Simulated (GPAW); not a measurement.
```json
{"subject": "As K-edge XANES of zinc-blende (AlAs)₁₋ₓ(InAs)ₓ at x = 1", "lattice_ang": [[0.0, 6.058, 6.058], [6.058, 0.0, 6.058], [6.058, 6.058, 0.0]], "atoms": [["In", 0.0, 0.0, 0.0], ["As", 0.125, 0.125, 0.125], ["In", 0.0, 0.0, 0.5], ["As", 0.125, 0.125, 0.625], ["In", 0.0, 0.5, 0.0], ["As", 0.125, 0.625, 0.125], ["In", 0.0, 0.5, 0.5], ["As", 0.125, 0.625, 0.625], ["In", 0.5, 0.0, 0.0], ["As", 0.625, 0.125, 0.125], ["In", 0.5, 0.0, 0.5], ["As", 0.625, 0.125, 0.625], ["In", 0.5, 0.5, 0.0], ["As", 0.625, 0.625, 0.125], ["In", 0.5, 0.5, 0.5], ["As", 0.625, 0.625, 0.625]], "method": "X-ray absorption from dipole matrix elements to empty bands, plane-wave PAW PBE (and 1 further level or step)", "program": "GPAW 26.7.0", "settings_of_one_run": "absorber element As, edge K, core hole XCH, cutoff 400 eV, 3×3×3 k-mesh, smearing width 0.1 eV, charge keyword -1 e, hole distance 8.567 Å, k mesh spectrum 4×4×4, empty bands 227, core width tabulated 2.14 eV", "cost": "3 runs, 6.6 min in all on 4 MPI ranks of Arm Neoverse V2, shared host (the runs of this entry)", "notes": "The unit cell’s mesh shows no gap over 0.35 eV. That is right for a metallic compound; for a small-gap or correlated insulator it would be the fault of the functional or of the assumed magnetic order, and the hole would be screened too well.", "results": {"absorber_and_edge": "As K, atom 2 of the ground-state input (counted from 1)", "surroundings": "4 In at 2.62 Å (tetrahedral)", "highest_intensity_below_24_ev": "3.2 eV above the zero, height 1.52"}}
```

[Logs are printed without paths, hosts, clocks, repeated set-up lines and the standing remarks that a program may print on its own settings, such as how far it seeks lower states.]

[Hosts, paths, dates, database ids (printed as entryN), source tags and the programs' standing remarks are cut or masked in the printed files.]

[Lists of maxima count a maximum above −3 eV only where it reaches 4 % of the highest in the window and stands out from its surroundings by 2 % of it (1.5 % where it reaches 55 %); shoulders and weaker maxima are passed over, and of the rest the first, up to two pre-edge ones and the few strongest are named.]
